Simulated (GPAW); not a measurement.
# A GW run on NiSe2 (1T monolayer) in GPAW, with inputs changed

Aim: change inputs of a GW run on NiSe2 (1T monolayer) and see what moves.

Program: GPAW 26.7.0. Level of theory: LDA and many-body steps on it, plane waves. Results are calculated unless marked as measured.

**1. The structure**

The cell holds 3 atoms: 1 Ni and 2 Se. Its edges and angles: a = 3.451 Å, b = 3.451 Å, c = 13.900 Å, α = 90.0°, β = 90.0°, γ = 120.0°. Vacuum lies along c.

Structure file:

```xyz
3
Lattice="3.4513 0.0000 0.0000 -1.7257 2.9889 0.0000 0.0000 0.0000 13.9000" Properties=species:S:1:pos:R:3
Ni    0.0000    0.0000    6.9500
Se    0.0000    1.9926    8.1692
Se    1.7257    0.9963    5.7308
```

The structure was relaxed with LDA. The runs that relaxed it are not among those shown.

**2. Base**

This step: GPAW 26.7.0; G0W0 on LDA, plane waves, PAW.

Now the one-shot GW correction: screening in the RPA, then the self-energy of the levels asked for.

Contents of run.py:

```python
import json
import numpy as np
from gpaw.mpi import world
from gpaw.response.g0w0 import G0W0

gw = G0W0('full.gpw',
    filename='gw',
    kpts=[0, 3],
    bands=(12, 16),
    ecut=24,
    nbands=38,
    truncation='2D',
    integrate_gamma='sphere',
    q0_correction=True,
    frequencies={'type': 'nonlinear', 'domega0': 0.15, 'omega2': 15.0},
    eta=0.1,
    nblocksmax=True)
gw.calculate()
res = {mode: {k: v for k, v in r.items() if k != 'sigma_eskwn'}
       for mode, r in gw.all_results.items()}

if world.rank == 0:
    with open('result.json', 'w') as f:
        json.dump(res, f, default=lambda x: x.tolist())
```

Started as:

```
$ mpirun -n 8 gpaw python run.py
```

Numbers of over 12 decimals in the logs are rounded to 6 here.

Log:

```text
Using integrator: PointIntegrator
NonLinearFrequencyDescriptor(from 0.000 to 82.862 eV, 169 points)
Nonperiodic BCs:  [False False  True]
Using integrator: PointIntegrator
NonLinearFrequencyDescriptor(from 0.000 to 82.862 eV, 169 points)
Nonperiodic BCs:  [False False  True]
Applying analytical 2D correction to W:
    Evaluating Gamma point contribution to W on a 17x17x1 grid
  ___  _ _ _
 |   || | | |
 | | || | | |
 |__ ||_____|
 |___|

BZ k-points: Symmetries present (total): 12

  [... matrices ...]
81 k-points: 9 x 9 x 1 Monkhorst-Pack grid
12 k-points in the irreducible part of the Brillouin zone
       k-points in crystal coordinates                weights
   0:     0.00000000    0.00000000    0.00000000          1/81
   1:     0.11111111    0.00000000    0.00000000          6/81
   2:     0.22222222   -0.11111111    0.00000000          6/81
   3:     0.22222222    0.00000000    0.00000000          6/81
   4:     0.33333333   -0.11111111    0.00000000         12/81
   5:     0.33333333    0.00000000    0.00000000          6/81
   6:     0.33333333    0.33333333    0.00000000          2/81
   7:     0.44444444   -0.22222222    0.00000000          6/81
   8:     0.44444444   -0.11111111    0.00000000         12/81
   9:     0.44444444    0.00000000    0.00000000          6/81
          ...
  11:     0.44444444    0.44444444    0.00000000          6/81

Distributing spins, k-points and bands (1 x 2 x 4) over 2 processes
Number of blocks: 4

Quasi particle states:
k-points (IBZ indices): [0, 3]
Band range: (12, 16)
  [... matrices ...]
Computational parameters:
Plane wave cut-off: 24 eV
Number of bands: 38
Coulomb cutoff: 2D
Broadening: 0.1 eV

fxc modes: GW
Kernel: RPA
Using full-frequency real axis integration
Summing all q:

Calculating screened Coulomb potential
2D Coulomb truncation
NonLinearFrequencyDescriptor(from 0.000 to 82.862 eV, 169 points)
Removing empty qpoint cache files...

Calculating chi0 body with:
    Ground state adapter containing:
    Number of spins: 1
    Number of kpoints: 81
    Number of irreducible kpoints: 12
    Number of completely occupied states: 14
    Number of partially occupied states: 14
    Occupied states memory: 6.8359375 M / cpu

    Linear response parametrization:
    q_c: [0.0, 0.0, 0.0]
    Number of frequency points: 169
    Planewave cutoff: 24.0
    Number of bands: 38
    Number of planewaves: 53
    Broadening (eta): 0.1
    comm.size: 8
    kncomm.size: 2
    blockcomm.size: 4

    Memory estimate of potentially large arrays:
        chi0_wGG: 1.810917 M / cpu
Integrating chi0 body.

Symmetries of q_c:
    Direct symmetries (Uq -> q): 12
    Indirect symmetries (TUq -> q): 0
In total 12 allowed symmetries.

  [... matrices ...]
12 groups of equivalent kpoints. 85.185185% reduction.

Integral kind: spectral function
Integrating chi0 head and wings.

Symmetries of q_c:
    Direct symmetries (Uq -> q): 12
    Indirect symmetries (TUq -> q): 0
In total 12 allowed symmetries.

  [... matrices ...]
12 groups of equivalent kpoints. 85.185185% reduction.

Integral kind: spectral function wings

Calculating chi0 body with:
    Ground state adapter containing:
    Number of spins: 1
    Number of kpoints: 81
    Number of irreducible kpoints: 12
    Number of completely occupied states: 14
    Number of partially occupied states: 14
    Occupied states memory: 6.8359375 M / cpu

[... the further q-points ...]

Results:
f:      Occupation numbers
eps:     KS-eigenvalues [eV]
vxc:     KS vxc [eV]
exx:     Exact exchange [eV]
sigma:   Self-energies [eV]
dsigma:  Self-energy derivatives
Z:       Renormalization factors
qp:      QP-energies [eV]

k-point 0 (0): (0.000, 0.000, 0.000)                GW
band       f     eps     vxc     exx   sigma  dsigma       Z      qp
                                                                   GW
  12   1.000  -0.444 -16.905 -17.672   1.822  -0.466   0.682   0.275
  13   1.000  -0.444 -16.905 -17.672   1.822  -0.466   0.682   0.276
  14   0.000   1.276 -25.090 -21.902  -1.528  -0.612   0.620   2.306
  15   0.000   1.276 -25.091 -21.902  -1.528  -0.612   0.620   2.306

k-point 1 (3): (0.222, 0.000, 0.000)                GW
band       f     eps     vxc     exx   sigma  dsigma       Z      qp
                                                                   GW
  12   1.000  -1.272 -21.509 -24.175   3.090  -0.521   0.658  -0.993
  13   1.000  -1.083 -16.387 -17.556   1.949  -0.513   0.661  -0.568
  14   0.000  -0.335 -23.909 -21.423  -1.007  -0.522   0.657   0.637
  15   0.000   1.091 -23.234 -19.445  -1.943  -0.609   0.622   2.239
```

Run time: 93 s. Hardware: 8 MPI ranks of Arm Neoverse V1, shared host; peak memory 3.5 GiB; 10 min of CPU time.

Numbers from this step:

```
G0W0 gap on the points computed              : 0.3611 eV
least direct G0W0 gap on the computed points : 1.205 eV
Z at the valence top                         : 0.6822
Z at the conduction bottom                   : 0.6571
starting gap on the mesh                     : 0.1093 eV
k of the valence top                         : 0, 0, 0
k of the conduction bottom                   : 0.2222, 0, 0
```

The gap on the mesh goes from 0.11 eV to 0.36 eV, a correction of +0.25 eV.

**3. Point off the mesh**

Changes to run.py since step 2:

```diff
@@ -7,6 +7,6 @@
     filename='gw',
-    kpts=[0, 3],
+    kpts=[[0.137, 0.291, 0]],
     bands=(12, 16),
-    ecut=24,
-    nbands=38,
+    ecut=32,
+    nbands=58,
     truncation='2D',
```

Started as:

```
$ mpirun -n 8 gpaw python run.py
```

Log:

```text

--- the script ended with ---
ValueError: Could not find k-point: [0.137, 0.291, 0]
```

Run time: 19 s. Hardware: 8 MPI ranks; peak memory 1.7 GiB.

The run stopped with an error after 19 s.

The program's words: ValueError: Could not find k-point: [0.137, 0.291, 0]

The fault put into this input: point off the mesh.

**4. The runs together**

Times are wall times on 8 MPI ranks of Arm Neoverse V1, shared host, good to a factor of about two.

| run | mesh | bands | screening cutoff (eV) | DFT gap (eV) | gap on the mesh (eV) | direct (eV) | time |
| --- | --- | --- | --- | --- | --- | --- | --- |
| base | 9×9×1 | 38 | 24 | 0.109 | 0.361 | 1.205 | 93 s |

**5. What came out**

* base: 0.361 eV
* known limits: not at the basis limit; no spin polarisation; d states lean on the start; no spin-orbit coupling

In words: Bands and cutoff are finite, so the gap is not at the basis limit. The miss can reach some tenths of an eV and take either sign; the mesh is an error of its own. These stock PAW sets were not made for GW; the filled d or f shell of Se lies in the frozen core, which bears on start and correction. In the G0W0 run levels were corrected at 2 k points alone, so a gap called «on the mesh» is the least over those, and an edge elsewhere would be missed. Mesh or cutoff lie under what a gap needs, so these runs test behaviour and cost; their gaps are not to be quoted. The runs have no spin polarisation. For a closed low-spin shell that is the natural state; where a d or f shell is open it is a constraint, and the gap is then not the crystal's own. With d states at the gap, one-shot GW leans hard on its start. The many-body steps are scalar-relativistic: spin-orbit coupling is not in them.

[Paths, hosts, dates, memory and timing lines, banners, echoed tables and standing remarks are left out of the program output.]

[Logs are printed without paths, hosts, clocks, repeated set-up lines and the standing remarks that a program may print on its own settings, such as how far it seeks lower states.]

[Runs of the session that timed out or met a known fault of the program may be left out.]

[Hosts, paths, dates, database ids (printed as entryN), source tags and the programs' standing remarks are cut or masked in the printed files.]
